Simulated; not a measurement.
# Si(111) with SiCl3 on 25 % of the top atoms and H on the rest: bands and core levels, part 2 of 3

Wanted: the XPS lines and the band structure of Si(111) with SiCl3 on 25 % of the top atoms and H on the rest.

DFT, PBE, plane-wave PAW, default files, scalar-relativistic.

So far, gap on the k-mesh (eV): step 2 (relaxation) 1.14.

### Step 3. Bands by layer (continued)

Maxima picked by a test of local sharpness, so broad peaks and shoulders can be missing; peaks within 0.45 eV of a curve's cut are left out. Valence peaks, by row, the first 40 of 68 rows:

```
photon energy (eV)  binding energy (eV)  height (% of the maximum within 13 eV)  main shell  its share (%)
              21.2                9.036                                   8.035       Cl 3p          38.01
              21.2                8.486                                   13.98       Cl 3p           77.6
              21.2                7.986                                   10.64       Cl 3p          81.44
              21.2                7.286                                    7.06        H 1s           43.5
              21.2                6.486                                   13.64        H 1s          46.62
              21.2                5.486                                     100       Cl 3p          90.54
              21.2                4.986                                   5.779       Cl 3p          53.56
              21.2                4.336                                   29.63       Cl 3p          81.92
              21.2                3.636                                   91.87       Cl 3p          89.48
              21.2                2.936                                   79.14       Cl 3p           93.7
              21.2                1.636                                   10.59       Cl 3p          36.45
              21.2                1.136                                   9.943        H 1s          44.06
              40.8                16.64                                   82.85       Cl 3s             79
              40.8                15.79                                   162.9       Cl 3s          92.76
              40.8                9.036                                   34.37       Si 3s          59.85
              40.8                8.436                                   36.88       Si 3s          52.98
              40.8                6.486                                   44.93       Si 3s          33.91
              40.8                5.486                                     100       Cl 3p          48.01
              40.8                4.336                                   35.87       Cl 3p          35.88
              40.8                3.936                                   61.93       Cl 3p          40.93
              40.8                3.636                                   76.35       Cl 3p          57.09
              40.8                3.136                                   58.56       Cl 3p          60.29
              40.8                2.636                                   63.51       Cl 3p          50.64
              40.8                2.286                                    36.3       Si 3p          54.22
              40.8                1.636                                   32.18       Si 3p          61.98
              40.8                1.136                                   26.86       Si 3p           45.2
               600                16.64                                   84.08       Cl 3s          88.58
               600                15.79                                   175.7       Cl 3s          97.89
               600                9.736                                   25.47       Si 3s           85.5
               600                9.486                                    26.5       Si 3s          86.04
               600                9.036                                   38.56       Si 3s          77.75
               600                8.486                                   38.75       Si 3s          54.62
               600                7.986                                   25.78       Si 3s          49.55
               600                6.536                                   45.07       Si 3s          65.88
               600                5.486                                     100       Cl 3p          74.66
               600                4.336                                   32.66       Cl 3p          61.29
               600                3.636                                   82.77       Cl 3p          81.91
               600                2.936                                      77       Cl 3p          79.42
               600                2.236                                   34.68       Si 3p          59.75
               600                1.636                                   26.33       Si 3p          77.42
```

The planar mean, electrostatic potential oscillates, so the rows of the table below give means over windows of 1 Å about each position, cut where the curve ends. Its maxima inside the range that stand out by 2 % of the span (Å: eV): 10.4: 2.15, 13.5: 2.12, 16.8: 2.46. Its minima: 8.9: -11.3, 12.0: -11.2, 15.2: -11.4, 18.6: -2.86.

From the valence-band maximum. Table of planar mean, electrostatic potential by z; means over each step:

```
z (Å)  planar mean, electrostatic potential (eV)
    0                                       5.03
    1                                       4.82
    2                                       4.69
    3                                       4.69
    4                                       4.69
    5                                       4.68
    6                                       4.49
    7                                       2.63
    8                                      -3.93
    9                                      -9.98
   10                                     -0.949
   11                                      -2.40
   12                                      -10.2
   13                                      -2.49
   14                                     -0.844
   15                                      -10.1
   16                                      -3.95
   17                                       2.24
   18                                     -0.121
   19                                     -0.860
   20                                       4.74
   21                                       5.38
   22                                       5.40
   23                                       5.41
   24                                       5.40
   25                                       5.24
```

The intensity has structure finer than the step of the table below, so its rows give means over 0.5 eV, whole bins alone (the curve runs from -18.5 to 1.39 eV). Peaks (eV: height): Cl K-beta -5.51: 62.1, -3.01: 99.9; Cl K-beta, E along x -5.51: 71.9, -3.01: 93.0; Cl K-beta, E along y -5.51: 71.9, -3.01: 93.0; Cl K-beta, E along z -3.01: 114; Cl L2,3 -16.61: 41.5, -15.81: 94.9.

Shapes are the site's partial DOS without matrix elements, which overweights lines from ligand s bands. The intensity by emission energy less the core level's binding energy, zero at the valence-band maximum; means over each step; 7 of 10 lines; values in % of the unpolarised maximum:

```
emission energy less the core level's binding energy (eV)  Cl K-beta  Cl K-beta, E along x  Cl K-beta, E along y  Cl K-beta, E along z  Cl L2,3  Si K-beta  Si K-beta, E along x
                                                    -18.0      0.245                 0.269                 0.269                 0.197    0.256      0.259                 0.259
                                                    -17.5      0.362                 0.418                 0.418                 0.249    0.606      0.344                 0.322
                                                    -17.0      0.811                  1.00                  1.00                 0.423     9.89      0.668                 0.467
                                                    -16.5       1.09                  1.37                  1.37                 0.547     24.1       1.14                 0.948
                                                    -16.0      0.703                 0.821                 0.821                 0.467     41.6       2.47                  3.39
                                                    -15.5      0.542                 0.605                 0.605                 0.418     34.5       2.26                  3.17
                                                    -15.0      0.389                 0.418                 0.418                 0.331     1.33      0.770                 0.958
                                                    -14.5      0.369                 0.390                 0.390                 0.329    0.427      0.544                 0.607
                                                    -14.0      0.389                 0.407                 0.407                 0.352    0.221      0.531                 0.565
                                                    -13.5      0.425                 0.445                 0.445                 0.387    0.137      0.583                 0.606
                                                    -13.0      0.476                 0.499                 0.499                 0.432   0.0947      0.684                 0.704
                                                    -12.5      0.544                 0.571                 0.571                 0.489   0.0706      0.864                 0.885
                                                    -12.0      0.635                 0.669                 0.669                 0.566   0.0565       1.26                  1.28
                                                    -11.5      0.765                 0.809                 0.809                 0.678   0.0567       2.57                  2.63
                                                    -11.0      0.968                  1.03                  1.03                 0.851   0.0778       4.98                  5.10
                                                    -10.5       1.30                  1.40                  1.40                  1.11    0.140       8.80                  9.44
                                                    -10.0       1.94                  2.14                  2.14                  1.53    0.285       11.6                  11.9
                                                     -9.5       3.26                  3.77                  3.77                  2.23    0.466       15.6                  17.1
                                                     -9.0       5.93                  7.16                  7.16                  3.45     1.17       16.5                  18.1
                                                     -8.5       9.65                  12.0                  12.0                  4.91     2.59       14.2                  15.5
                                                     -8.0       9.82                  12.3                  12.3                  4.91     1.89       12.4                  13.6
                                                     -7.5       7.81                  9.51                  9.51                  4.41    0.683       13.6                  14.5
                                                     -7.0       7.97                  9.36                  9.36                  5.18    0.297       19.9                  18.9
                                                     -6.5       12.4                  14.3                  14.3                  8.42    0.248       34.5                  30.2
                                                     -6.0       29.3                  34.1                  34.1                  19.6    0.517       28.9                  28.1
                                                     -5.5       56.2                  64.7                  64.7                  39.1     3.10       27.7                  25.0
                                                     -5.0       35.3                  36.3                  36.3                  33.1    0.364       21.4                  19.6
                                                     -4.5       40.5                  33.9                  33.9                  53.6    0.110       34.1                  30.1
                                                     -4.0       73.3                  66.4                  66.4                  87.1    0.122       63.0                  55.2
                                                     -3.5       95.4                  90.2                  90.2                   106    0.119       72.3                  69.6
                                                     -3.0       97.3                  91.3                  91.3                   109   0.0606       83.9                  80.0
                                                     -2.5       66.7                  63.3                  63.3                  73.3   0.0347       94.3                  93.2
                                                     -2.0       28.1                  23.5                  23.5                  37.4   0.0367       96.5                   100
                                                     -1.5       13.5                  10.4                  10.4                  19.7   0.0346       83.6                  82.1
                                                     -1.0       7.85                  5.89                  5.89                  11.8   0.0312       57.4                  61.2
                                                     -0.5       4.42                  3.65                  3.65                  5.95  0.00819       30.2                  37.8
                                                      0.0       2.88                  2.53                  2.53                  3.58  0.00602       14.9                  19.1
                                                      0.5       2.08                  1.88                  1.88                  2.50  0.00474       6.12                  7.25
                                                      1.0       1.60                  1.46                  1.46                  1.88  0.00424       3.38                  3.76
```

Sums over each group's atoms; left-over states aren't shared out by site. Site centres, by row:

```
       group  element  shell  occupied states  centre of occupied part (eV)  centre up to the window's top (eV)
   adsorbate       Si     3s            1.096                        -10.23                              -4.938
   adsorbate       Si     3p            2.001                        -7.865                              -1.877
   adsorbate       Cl     3s            5.599                        -15.19                              -14.42
   adsorbate       Cl     3p            16.03                         -4.08                              -3.523
   adsorbate        H     1s            3.093                        -4.778                              -2.634
     layer 1       Si     3s            4.647                        -7.989                              -5.036
     layer 1       Si     3p            10.93                        -3.662                              -1.218
     layer 2       Si     3s            4.717                        -7.872                              -4.861
     layer 2       Si     3p             11.2                        -3.607                              -1.183
     layer 3       Si     3s            4.736                        -7.841                              -4.849
     layer 3       Si     3p            11.12                        -3.658                              -1.213
      middle       Si     3s            4.732                         -7.85                              -4.809
      middle       Si     3p            11.13                        -3.659                              -1.161
other layers       Si     3s            9.304                        -7.986                              -4.924
other layers       Si     3p            22.05                        -3.626                              -1.138
other layers        H     1s            4.167                        -5.072                              -2.797
```

Recipe: projected DOS times atomic cross section and asymmetry factor (unpolarised light, 90° from the beam), occupied states only, Fermi edge at 300 K, a Lorentzian width of 0.05 eV growing by 0 eV per eV of binding energy, and a resolution of 0.1 eV. Each atom is damped by exp[−depth/(λ cos θ)], θ = 60° from the normal, λ from the universal curve. Curves are cut 10 eV under the photon energy, above any shell that the free atom's threshold puts out of reach, or at the lower edge of the window: 11.2 eV at 21.2 eV, 18.5 eV at 40.8 eV, 18.5 eV at 600 eV, 18.5 eV at 1486.7 eV and 18.5 eV at 9251.7 eV. Matrix elements of the solid and inelastic losses aren't modelled, nor non-dipole terms, which matter above 3 keV.

How the area divides among the shells (%):

```
shell  21.2 eV  40.8 eV  600 eV  1486.7 eV  9251.7 eV
Si 3s      2.5     16.8    24.6       37.8       54.8
Si 3p      5.4     21.6    18.3       12.1        2.8
Cl 3s      0.0     20.2    21.9       28.6       37.8
Cl 3p     78.9     23.7    35.1       21.5        4.7
 H 1s     13.2     17.7     0.1        0.1        0.0
```

Cross sections used, in Mb an electron:

```
shell  21.2 eV  40.8 eV  600 eV  1486.7 eV  9251.7 eV
Si 3s     0.13     0.19  0.0037     5.3e-4     4.8e-6
Si 3p     0.15     0.14  0.0013     8.8e-5     1.4e-7
Cl 3s        -     0.19  0.0077     0.0012     1.4e-5
Cl 3p      2.7     0.12  0.0047     3.8e-4     8.2e-7
 H 1s      1.9     0.29  6.2e-5     3.0e-6     6.0e-9
```

Regions along c: top from 16.3 to 22.8 Å, middle from 10.4 to 15.3 Å, bottom from 3.0 to 9.2 Å. The top region begins above the slab's first layer, so it holds the added atoms alone, and the space between regions isn't listed.

The largest force component on a free atom is 0.005 eV/Å, so the atoms are at rest for these settings too.

The run (SCF, states at listed k-points and DOS, PBE, Si25H7Cl3, 35 atoms, k-mesh 3×3×1, cutoff 420 eV) took 4.1 min on 4 threads of Arm Neoverse V2, shared host.

(Continued in part 3 of 3.)

[Logs are printed without paths, hosts, clocks, repeated set-up lines and the standing remarks that a program may print on its own settings, such as how far it seeks lower states.]

[Hosts, paths, dates, database ids (printed as entryN), source tags and the programs' standing remarks are cut or masked in the printed files.]

[Maps of the electrostatic potential energy from the program leave out the sawtooth potential of an applied field or a dipole correction, so their vacuum need not be flat; work functions include it.]
